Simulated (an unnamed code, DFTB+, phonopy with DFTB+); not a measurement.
# PN (Fm-3m once relaxed): a ladder of cost for phonons

What does a cheap method lose on the vibrations of PN (Fm-3m once relaxed)?

Main program and level: unnamed code; DFT LDA, scalar-relativistic, plane waves, PAW (first level).

The structure was built from a prototype and need not be the compound's stable phase.

**1. Starting point**

Symmetry: R-3m, No. 166, trigonal system. The conventional cell has a = 3.070 Å, b = 3.070 Å, c = 8.266 Å, α = 90.00°, β = 90.00°, γ = 120.00°. Nearest to P lie 6 N at 2.25 Å. Nearest to N lie 6 P at 2.25 Å. Farther neighbours and most contacts between anions are not listed.

Coordinates:

```cif
data_structure
_symmetry_space_group_name_H-M 'P 1'
_symmetry_Int_Tables_number 1
_cell_length_a 3.2763
_cell_length_b 3.2763
_cell_length_c 3.2763
_cell_angle_alpha 55.885
_cell_angle_beta 55.885
_cell_angle_gamma 55.885
_cell_volume 22.49
loop_
_atom_site_label
_atom_site_type_symbol
_atom_site_fract_x
_atom_site_fract_y
_atom_site_fract_z
_atom_site_occupancy
P1 P 0.50000 0.50000 0.50000 1
N2 N 0.00000 0.00000 0.00000 1
```

**2. A probe with smearing**

A cheap run with smearing and empty bands tells whether the crystal has a gap, which sets the smearing width and the k meshes later on.

Input file input.yaml:

```yaml
crystal:
  lattice:
    - [1.53520121, 0.88634883, 2.75527]
    - [-1.53520121, 0.88634883, 2.75527]
    - [0.0, -1.77269767, 2.75527]
  atoms:
    - { symbol: P, position: [0.5, 0.5, 0.5] }
    - { symbol: "N", position: [0.0, 0.0, 0.0] }
kpoints:
  mp_grid: { grid: [9, 9, 9] }
hamiltonian:
  xc: lda
scf:
  occupations: { method: gaussian, width: 0.1 }
output:
  forces: true
  stress: true
  eigenvalues: true
```

The run is started by

```sh
dft run input.yaml --threads 2 --pin off --max-ram 5120MiB --backend cpu --events-out ev --progress --plain --runs-dir out
```

Numbers of over 12 decimals in the logs are rounded to 6 here.

Output:

```text
Engine: dft, x86_64-unknown-linux-gnu
Pseudopotentials: kind: paw
Pseudopotential: P, paw, valence charge 5, recommended cutoff 420 eV (normal), P.paw
Pseudopotential: N, paw, valence charge 5, recommended cutoff 420 eV (normal), N.paw
Functional definition: SPW92
  exchange = slater_x
  correlation = pw_c
Crystal: 2 atoms, lattice volume = 22.495 Å³
Basis set: ecut = 420 eV, 453 PW (Γ)
Bands: 9, of which v1, the nominal top of the filled ones, is band 5 counted from 1 (4 counted from 0)
Symmetry: 12 space group operations
Space group: R-3m (ITA 166), of the structure as read, at distance tolerance 2.8e-5 Å
k-points: 85 of 729
Non-local potential: P, projectors of the file, l = 0: 2, l = 1: 2, l = 2: 2
Non-local potential: N, projectors of the file, l = 0: 2, l = 1: 2, l = 2: 1
PAW form: soft (Blöchl's): semilocal exchange-correlation on the pseudo side does not see the compensation charge
[...]
E_core_change = 0.197396  (= ΣΔE_core)
  E_smearing   = -0.001668  (= −TS)
  E_closure    = -0.000000  (closes the sum)
  Σ components = -1097.711011   (vs F -1097.711011, Δ=0.00e0)
--- Forces (eV/Å), atoms counted from 1 ---
  atom   1  P      0.00000000     0.00000000     0.00000000
  atom   2  N     -0.00000000     0.00000000     0.00000000
  max |Σ_I F_I| component: 5.26e-31 eV/Å
--- Stress (GPa, compression-positive) ---
      -17.174209      -0.000000       0.000000
       -0.000000     -17.174209       0.000000
        0.000000       0.000000     -32.325473
  P = ⅓ Tr σ = -22.2246 GPa (-222.246 kbar)
--- Band table (eV; the first three rows and the last of 85) ---
  k-point 0: bands = ["-8.3019", "4.9146", "6.2512", "7.6320", "7.6320", "14.8409", "14.8409", "15.0992", "17.2048"]
  k-point 1: bands = ["-8.0751", "3.9564", "6.4129", "7.5840", "7.9995", "14.0036", "14.1471", "14.4547", "17.8131"]
  k-point 2: bands = ["-7.4089", "2.1108", "6.4907", "7.4895", "8.6141", "12.4835", "12.8463", "13.2361", "18.3328"]
  k-point 84: bands = ["-5.2936", "-2.6013", "6.3179", "7.4026", "9.9574", "11.6376", "12.0792", "13.7175", "20.0316"]
[key lines of the parts left out:]
SCF converged after 6 iterations
Free energy (F): -1097.711011 eV
Fermi energy:    10.058185 eV
```

It took 0.65 s on 2 threads of Intel Xeon Platinum 8375C at 2.90GHz (Ice Lake), shared host; peak memory 0.33 GiB; 1.1 s of CPU time.

Worked out from the results:

```
pressure          : -22.22 GPa
volume per atom   : 11.25 Å³
gap on the k-mesh : 0 eV
```

No gap opens on this mesh, so smearing is kept; the start stands at -22 GPa.

**3. Rough relaxation**

The start is far from rest, so a first relaxation with loose thresholds takes it most of the way.

Changes to input.yaml since step 2:

```diff
@@ -18 +18,6 @@
   eigenvalues: true
+relax:
+  adjacent_minimum: "off"
+  f_tol: 0.05
+  max_steps: 80
+  cell: { stress_tol: 0.5 }
```

Output:

```text
[...]
Crystal: 2 atoms, lattice volume = 22.495 Å³
Basis set: ecut = 420 eV, 453 PW (Γ)
Bands: 9, of which v1, the nominal top of the filled ones, is band 5 counted from 1 (4 counted from 0)
Symmetry: 12 space group operations
[...]
k-points: 85 of 729
[...]
SCF iter   1: F=—  HF=-1097.712780 eV  |F-HF|=—  |Δ(HF+E_count)|=         —  Δρ=7.00e-3  dr2=7.96e-3  ethr=1.77e-3  ⟨swp⟩=6.0  Hψ=5974  notcnv=0
[...]
SCF iter   6: F=-1097.711011 eV  HF=-1097.711011 eV  |F-HF|=3.61e-10  |Δ(HF+E_count)|=  3.80e-10  Δρ=1.65e-6  dr2=5.50e-10  ethr=1.07e-10  ⟨swp⟩=3.1  Hψ=3555  notcnv=0
SCF 1 converged in 6 iterations: F = -1097.711011 eV  dr2 = 5.50e-10
[...]
SCF converged after 6 iterations
Free energy (F): -1097.992463 eV
[...]
Internal energy: -1097.992451 eV  (E = F + TS)
E sigma→0 (E₀):  -1097.992457 eV
Entropy (-TS):   -0.000013 eV (-0.006 meV/atom)
Fermi energy:    12.939092 eV
[...]
--- Stress (GPa, compression-positive) ---
       -0.011745       0.000000      -0.000000
        0.000000      -0.011745       0.000000
       -0.000000       0.000000      -0.016761
  P = ⅓ Tr σ = -0.0134 GPa (-0.134 kbar)
--- Band table (eV; the first three rows and the last of 85) ---
[...]
--- Relaxed structure (6 steps of the walk, 6 accepted, 2 SCFs on fresh bases) ---
  F+E_penalty+E_count = -1097.99246312 eV   max|allowed force component| = 1.931e-31 eV/Å   (the final SCF, on the basis selected at the relaxed cell)
  cell:  # Å, volume = 19.6557 Å³
    - [1.514610, 0.874461, 2.473406]
    - [-1.514610, 0.874461, 2.473406]
    - [0, -1.748921, 2.473406]
  atoms:
    - { symbol: P, position: [0.5, 0.5, 0.5] }
    - { symbol: N, position: [0, 0, 0] }
```

Wall time 5 s (2 threads); peak memory 0.35 GiB.

The steps of the relaxation:

```csv
step,energy less that of the first step (eV),largest force component (eV/Å),pressure (GPa),volume (Å³)
1,0.0000,0.0000,-22.22,22.49
2,-0.2209,0.0000,-10.65,20.80
3,-0.2842,0.0000,2.31,19.48
4,-0.2859,0.0000,0.13,19.68
5,-0.2860,0.0000,-0.14,19.71
6*,-0.2813,0.0000,-0.54,19.71
7,-0.2816,0.0000,0.00,19.66
8*,-0.2815,0.0000,-0.01,19.66
```

Relaxation steps marked * repeat the geometry before them on a plane-wave basis chosen anew for their cell, so energy and pressure can jump there.

Forces are held to the 12 operations that the run works with; a distortion that breaks them can't arise in this run.

```csv
cell as run,before,after,change
a (Å),3.276,3.029,-7.5 %
b (Å),3.276,3.029,-7.5 %
c (Å),3.276,3.029,-7.5 %
α (°),55.88,60.00,+7.4 %
β (°),55.88,60.00,+7.4 %
γ (°),55.88,60.00,+7.4 %
volume (Å³/atom),11.25,9.83,-12.6 %
```

Final coordinates:

```xyz
2
Lattice="1.5146 0.8745 2.4734 -1.5146 0.8745 2.4734 0.0000 -1.7489 2.4734" Properties=species:S:1:pos:R:3 pbc="T T T"
P     0.0000    0.0000    3.7101
N     0.0000    0.0000    0.0000
```

Worked out from the results:

```
pressure          : -0.01342 GPa
volume per atom   : 9.828 Å³
gap on the k-mesh : 0.4768 eV
```

**4. Relaxing the cell and atoms**

Harmonic phonons need atoms free of forces, and the cell at zero pressure is wanted, so the reference level first brings cell and atoms to rest.

Input file input.yaml:

```yaml
crystal:
  lattice:
    - [1.5146100527, 0.8744605201, 2.4734059265]
    - [-1.5146100527, 0.8744605201, 2.4734059265]
    - [0.0, -1.7489210447, 2.4734059249]
  atoms:
    - { symbol: P, position: [0.5, 0.5, 0.5] }
    - { symbol: "N", position: [0.0, 0.0, 0.0] }
kpoints:
  mp_grid: { grid: [12, 12, 12] }
hamiltonian:
  xc: lda
scf:
  occupations: { method: gaussian, width: 0.02 }
output:
  forces: true
  stress: true
  eigenvalues: true
relax:
  adjacent_minimum: "off"
  f_tol: 0.005
  max_steps: 80
  cell: { stress_tol: 0.05 }
```

Output:

```text
Warning: 36 symmetry operations that the atoms keep within the bar at which the run's group was sought (crystal.symmetry.tolerance 1.0e-5, or twice it) were not taken beside the 12 unitary ones that the detection took (of a slab, those that keep its plane). If the more symmetric cell is meant, write the vectors of crystal.lattice to more decimals, or, with the positions in fractional coordinates, give it by lengths a [...]
[...]
Crystal: 2 atoms, lattice volume = 19.656 Å³
Basis set: ecut = 420 eV, 387 PW (Γ)
Bands: 9, of which v1, the nominal top of the filled ones, is band 5 counted from 1 (4 counted from 0)
Symmetry: 12 space group operations
[...]
k-points: 189 of 1728
[...]
SCF iter   1: F=—  HF=-1097.986601 eV  |F-HF|=—  |Δ(HF+E_count)|=         —  Δρ=8.29e-3  dr2=1.53e-2  ethr=1.77e-3  ⟨swp⟩=6.2  Hψ=13495  notcnv=0
[...]
SCF iter   6: F=-1097.982366 eV  HF=-1097.982366 eV  |F-HF|=1.36e-12  |Δ(HF+E_count)|=  4.17e-10  Δρ=3.07e-7  dr2=1.02e-11  ethr=2.06e-11  ⟨swp⟩=1.3  Hψ=4842  notcnv=0
SCF 1 converged in 6 iterations: F = -1097.982366 eV  dr2 = 1.02e-11
[...]
relax step   1: F+E_penalty+E_count = -1097.98236558 eV  Δ(F+E_penalty+E_count) = +0.000e0 eV  max|allowed force component| = 1.545e-30 eV/Å  Δτ_max = 0.0000 Å  P = +0.132 GPa  Ω = 19.656 Å³  (6 SCF iters, dr2 threshold 1.00e-7 eV, accepted)
[...]
relax step   2: F+E_penalty+E_count = -1097.98233973 eV  Δ(F+E_penalty+E_count) = +2.585e-5 eV  max|allowed force component| = 2.630e-31 eV/Å  Δτ_max = 0.0000 Å  P = +0.043 GPa  Ω = 19.664 Å³  energy of the carried Pulay correction = -3.027e-5 eV  (7 SCF iters, dr2 threshold 4.43e-8 eV, accepted)
[...]
relax step   3: F+E_penalty+E_count = -1097.98238864 eV  Δ(F+E_penalty+E_count) = -4.891e-5 eV  max|allowed force component| = 2.104e-30 eV/Å  Δτ_max = 0.0000 Å  P = +0.046 GPa  Ω = 19.664 Å³  stress off target by 4.60e-2 GPa  SCF on the basis re-selected at this cell (its energy is not comparable with the rows above)  (7 SCF iters)
basis re-selected at this cell: Δ(F+E_penalty+E_count) = -4.891e-5 eV, ΔP = +0.002 GPa vs the last step (what re-selecting the basis moved, of the pressure what is left beyond the Pulay correction that the steps carried, after the strain that the cell walked since its last selection, with what the two solves' SCF thresholds leave and, on support functions, any second-order correction that the steps lacked; it is no m [...]
SCF converged after 7 iterations
Free energy (F): -1097.982389 eV
[...]
Internal energy: -1097.982389 eV  (E = F + TS)
E sigma→0 (E₀):  -1097.982389 eV
Fermi energy:    12.900757 eV
[...]
--- Stress (GPa, compression-positive) ---
        0.045618       0.000000      -0.000000
        0.000000       0.045618      -0.000000
       -0.000000      -0.000000       0.045969
  P = ⅓ Tr σ = 0.0457 GPa (0.457 kbar)
--- Band table (eV; the first three rows and the last of 189) ---
[...]
--- Relaxed structure (2 steps of the walk, 2 accepted, 1 SCFs on fresh bases) ---
[...]
cell:  # Å, volume = 19.6638 Å³
    - [1.514831, 0.874588, 2.473704]
    - [-1.514831, 0.874588, 2.473704]
    - [0, -1.749176, 2.473704]
  atoms:
    - { symbol: P, position: [0.500000, 0.500000, 0.5] }
    - { symbol: N, position: [0, 0, 0] }
```

Wall time 3.6 s (2 threads); peak memory 0.39 GiB; 6.8 s of CPU time.

Little changed from the start: no atom moved by 0.005 Å and no cell edge by 0.1 %.

Worked out from the results:

```yaml
pressure: 0.04574 GPa
gap_on_the_k_mesh: 0.2337 eV
volume_per_atom: 9.832 Å³
```

**5. Tight relaxation**

Linear response wants forces and stress near zero, so the relaxation is tightened.

input.yaml, the sections that differ from step 4:

```yaml
crystal:
  lattice:
    - [1.514830615, 0.8745878618, 2.4737036289]
    - [-1.514830615, 0.8745878618, 2.4737036289]
    - [0.0, -1.7491757282, 2.4737036273]
  atoms:
    - { symbol: P, position: [0.5, 0.5, 0.5] }
    - { symbol: "N", position: [0.0, 0.0, 0.0] }
relax:
  adjacent_minimum: "off"
  f_tol: 0.001
  max_steps: 60
  cell: { stress_tol: 0.01 }
# kpoints, hamiltonian, scf, output: as in step 4
```

Output:

```text
Warning: crystal.lattice, of which some number shows no typed digit to judge by, misses the space group found at crystal.symmetry.tolerance 1.0e-5 by more than rounding, which is why this is a warning: the operation that it misses by the most changes a squared length by the fraction 3.36e-6, and from 1e-6 on that is taken for a strain and not for rounding. The run uses the lattice that is a stretch of the typed one, with no rotation, onto the one that keeps every operation to a double's rounding (on a very oblique basis the stretch itself rounds by more); the deck's lattice vector that moved farthest moved by 3.12e-6 Å. [rest of the remark cut]
[...]
Crystal: 2 atoms, lattice volume = 19.664 Å³
Basis set: ecut = 420 eV, 387 PW (Γ)
Bands: 9, of which v1, the nominal top of the filled ones, is band 5 counted from 1 (4 counted from 0)
Symmetry: 48 space group operations
[...]
k-points: 72 of 1728
[...]
SCF iter   1: F=—  HF=-1097.986609 eV  |F-HF|=—  |Δ(HF+E_count)|=         —  Δρ=8.30e-3  dr2=1.53e-2  ethr=1.77e-3  ⟨swp⟩=6.2  Hψ=5083  notcnv=0
[...]
SCF iter   6: F=-1097.982389 eV  HF=-1097.982389 eV  |F-HF|=1.36e-12  |Δ(HF+E_count)|=  4.52e-10  Δρ=3.10e-7  dr2=1.07e-11  ethr=2.15e-11  ⟨swp⟩=1.3  Hψ=1851  notcnv=0
SCF 1 converged in 6 iterations: F = -1097.982389 eV  dr2 = 1.07e-11
[...]
relax step   1: F+E_penalty+E_count = -1097.98238864 eV  Δ(F+E_penalty+E_count) = +0.000e0 eV  max|allowed force component| = 1.643e-31 eV/Å  Δτ_max = 0.0000 Å  P = +0.046 GPa  Ω = 19.664 Å³  (6 SCF iters, dr2 threshold 1.00e-7 eV, accepted)
[...]
relax step   2: F+E_penalty+E_count = -1097.98237866 eV  Δ(F+E_penalty+E_count) = +9.977e-6 eV  max|allowed force component| = 6.081e-31 eV/Å  Δτ_max = 0.0000 Å  P = +0.015 GPa  Ω = 19.667 Å³  energy of the carried Pulay correction = -1.051e-5 eV  (7 SCF iters, accepted)
[...]
relax step   4: F+E_penalty+E_count = -1097.98237354 eV  Δ(F+E_penalty+E_count) = +2.274e-13 eV  max|allowed force component| = 1.019e-30 eV/Å  Δτ_max = 0.0000 Å  P = +0.001 GPa  Ω = 19.668 Å³  stress off target by 1.21e-3 GPa  SCF on the basis re-selected at this cell (its energy is not comparable with the rows above)  (7 SCF iters)
[...]
SCF converged after 7 iterations
Free energy (F): -1097.982374 eV
[...]
Internal energy: -1097.982374 eV  (E = F + TS)
E sigma→0 (E₀):  -1097.982374 eV
Fermi energy:    12.896237 eV
[...]
--- Stress (GPa, compression-positive) ---
        0.001211      -0.000000       0.000000
       -0.000000       0.001211       0.000000
       -0.000000       0.000000       0.001211
  P = ⅓ Tr σ = 0.0012 GPa (0.012 kbar)
--- Band table (eV; the first three rows and the last of 72) ---
[...]
--- Relaxed structure (3 steps of the walk, 3 accepted, 1 SCFs on fresh bases) ---
[...]
cell:  # Å, volume = 19.6680 Å³
    - [1.514938, 0.874650, 2.473883]
    - [-1.514938, 0.874650, 2.473883]
    - [0, -1.749299, 2.473883]
  atoms:
    - { symbol: P, position: [0.5, 0.5, 0.5] }
    - { symbol: N, position: [0, 0, 0] }
```

Run time: 2.2 s. Hardware: 2 threads; peak memory 0.36 GiB.

Little changed from the start: no atom moved by 0.005 Å and no cell edge by 0.1 %.

Worked out from the results:

- pressure: 0.001211 GPa
- gap on the k-mesh: 0.2339 eV
- volume per atom: 9.834 Å³

The pressure is down to 0.001 GPa. A gap of 0.23 eV has opened in the relaxed cell.

**6. Reference phonons by linear response**

Linear response needs no supercell and no finite shift, so it serves as the reference.

Input file input.yaml:

```yaml
crystal:
  lattice:
    - [1.5149377642, 0.8746497245, 2.4738830102]
    - [-1.5149377642, 0.8746497245, 2.4738830102]
    - [0.0, -1.7492994535, 2.4738830085]
  atoms:
    - { symbol: P, position: [0.5, 0.5, 0.5] }
    - { symbol: "N", position: [0.0, 0.0, 0.0] }
kpoints:
  mp_grid: { grid: [12, 12, 12] }
hamiltonian:
  xc: lda
scf:
  occupations: { method: gaussian, width: 0.02 }
output:
  eigenvalues: true
phonons:
  method: dfpt
  qmesh: [3, 3, 3]
  temperatures: { t_max: 1000, t_step: 50 }
  qpath:
    path:
      - [[0.0, 0.0, 0.0], [0.5, 0.5, 0.0], [0.625, 0.375, 0.0]]
      - [[0.375, 0.0, -0.375], [0.0, 0.0, 0.0], [0.5, 0.0, 0.0], [0.5, 0.25, -0.25], [0.5, 0.5, 0.0]]
    npoints: 12
```

Output:

```text
[...]
Crystal: 2 atoms, lattice volume = 19.668 Å³
Basis set: ecut = 420 eV, 387 PW (Γ), exchange–correlation on 48×48×48 points (8 copies of the dense FFT grid, shifted against one another)
Bands: 9, of which v1, the nominal top of the filled ones, is band 5 counted from 1 (4 counted from 0)
Symmetry: 48 space group operations
k-points: 72 of 1728
[...]
SCF iter   1: F=—  HF=-1097.986593 eV  |F-HF|=—  |Δ(HF+E_count)|=         —  Δρ=8.29e-3  dr2=1.53e-2  ethr=1.77e-3  ⟨swp⟩=6.2  Hψ=5085  notcnv=0
[...]
SCF iter   7: F=-1097.982374 eV  HF=-1097.982374 eV  |F-HF|=4.55e-13  |Δ(HF+E_count)|=  2.27e-13  Δρ=1.80e-8  dr2=3.38e-14  ethr=1.00e-12  ⟨swp⟩=5.0  Hψ=2258  notcnv=0
SCF 1 converged in 7 iterations: F = -1097.982374 eV  dr2 = 3.38e-14
[...]
SCF iter   6: F=-1097.982374 eV  HF=-1097.982374 eV  |F-HF|=2.27e-13  |Δ(HF+E_count)|=  6.82e-13  Δρ=1.72e-9  dr2=4.70e-16  ethr=1.00e-12  ⟨swp⟩=1.0  Hψ=1584  notcnv=0
SCF 2 converged in 6 iterations: F = -1097.982374 eV  dr2 = 4.70e-16
k-points: 189 of 1728 (irreducible under 6 space group operations, time reversal used)
[...]
SCF iter   2: F=-1097.982374 eV  HF=-1097.982374 eV  |F-HF|=1.59e-11  |Δ(HF+E_count)|=   3.00e-8  Δρ=3.07e-7  dr2=1.89e-11  ethr=1.00e-12  ⟨swp⟩=6.4  Hψ=8532  notcnv=0
SCF 3 converged in 2 iterations: F = -1097.982374 eV  dr2 = 1.89e-11
NSCF: frozen V_eff on 189 k-points
[...]
DFPT response loops at q = (0, 0, 0) (fractional): preconditioner auto → none (the input reference at scf.mixing.eps_inf says where Resta's filter doesn't serve); β = 0.50; Broyden in place of MSR1
[...]
SCF converged after 7 iterations
Free energy (F): -1097.982374 eV
[...]
Internal energy: -1097.982374 eV  (E = F + TS)
E sigma→0 (E₀):  -1097.982374 eV
Fermi energy:    12.896237 eV
[...]
--- Band table (eV; the first three rows and the last of 72) ---
[...]
--- Phonons (Γ-DFPT): 2 representative perturbations + reference (Σ response iterations 6) ---
  ASR residual: 8.831e-6 → 0.000e0 eV/Å²; symmetrization residual: 2.327e-7 eV/Å²
  ASR residual per site (eV/Å²): 1.24e-6 8.83e-6
  Γ frequencies (cm⁻¹): -550.59 -550.59 -550.59 0.00 0.00 0.00
--- Phonons (arbitrary-q DFPT): 4 irreducible q on the 3×3×3 mesh ---
  q = [0.0000, 0.0000, 0.0000] (star 1, of the zone-centre solve; hermiticity 4.33e-8, symmetrization 1.02e-14): -550.59 -550.59 -550.59 -0.00 -0.00 -0.00
  q = [0.0000, 0.0000, 0.3333] (star 8, 4 solved perturbations on 936 of 1728 k-point pairs; hermiticity 2.17e-8, symmetrization 5.32e-9): -41.71 -41.71 251.34 251.34 260.38 469.93
[...]
sum rule: each row above includes the acoustic sum rule's correction from the zone centre's row sums; it moved no ω² by more than (0.41 cm⁻¹)²
  mesh force constants: q→R imaginary residual 3.48e-16; ASR residual 8.831e-6 → 0.000e0 eV/Å²; symmetrization residual 3.997e-15 eV/Å²
  interpolated dispersion: 74 rows × 6 modes
  density of states and harmonic sums: on the 27×27×27 q-mesh, interpolated from the force constants of a 3×3×3 supercell (no non-analytic term)
  largest difference from the sums on the solved wave vectors: F 3.67e-2 eV, S 4.51e-5 and C_V 1.55e-5 eV/K
  zero-point energy: 0.065897 eV/cell   skipped modes (ω ≤ 0): 1299, of them read as no rigid motion or as one in doubt: 1296 (2.273e0 modes/cell left out, lowest -550.59 cm⁻¹)   left out of the sums: 3.79e-1 of the cell's modes: C_V's classical limit lies that fraction below 3 k_B per atom; for a crystal, a wire or a layer, F and S can be off by more, and a phonons.interpolated_qmesh denser along its periods is the remedy for the sampling
```

The job ended after 53 s (2 threads; peak memory 1 GiB; 1.7 min of CPU time).

Worked out from the results:

```yaml
sum_rule_residual_before_enforcement: 8.83e-6 eV/Å²
lowest_frequency_on_the_path: -550.6 cm⁻¹
share_of_modes_beyond_3i_cm_minus1_on_the_dense_interpolated_mesh: 0.3776
highest_optical_zone_centre_mode_no_lo_to_term: -550.6 cm⁻¹
lowest_optical_zone_centre_mode: -550.6 cm⁻¹
lowest_mode_on_the_q_mesh_acoustic_ones_at_the_zone_centre_apart: -550.6 cm⁻¹
```

Frequencies (cm⁻¹) at each irreducible wavevector; negative means imaginary. Frequencies by wavevector:

```csv
q (fractions),star,mode 1,mode 2,mode 3,mode 4,mode 5,mode 6
0 0 0,1,-550.6,-550.6,-550.6,0,0,0
0 0 0.3333,8,-41.71,-41.71,251.3,251.3,260.4,469.9
0 0.3333 0.3333,6,-459.4,-459.4,-277.3,235.5,235.5,414
0 0.3333 -0.3333,12,-461.9,-231,143.9,273.6,342.2,386.6
```

No LO-TO term; unit eigenvectors of the mass-weighted matrix. Modes at Γ, with each element's share of the kinetic energy (negative means imaginary):

```csv
mode,frequency (cm⁻¹),symmetry,P %,N %
1,-550.6,T1u,31,69
2,-550.6,T1u,31,69
3,-550.6,T1u,31,69
4,0.0,T1u,69,31
5,0.0,T1u,69,31
6,0.0,T1u,69,31
```

Displacements in mode 1 (-550.6 cm⁻¹), the largest set to 1:
```
P1   0.00  0.29 -0.45
N2   0.00 -0.64  1.00
```

The lowest mode on the 3×3×3 mesh, acoustic ones at Γ apart, is imaginary, 551i cm⁻¹.

(Continued in part 2 of 3.)

[Host names and launcher messages were left out of these logs when they were recorded.]

[Logs are printed without paths, hosts, clocks, repeated set-up lines and the standing remarks that a program may print on its own settings, such as how far it seeks lower states.]

[Hosts, paths, dates, database ids (printed as entryN), source tags and the programs' standing remarks are cut or masked in the printed files.]
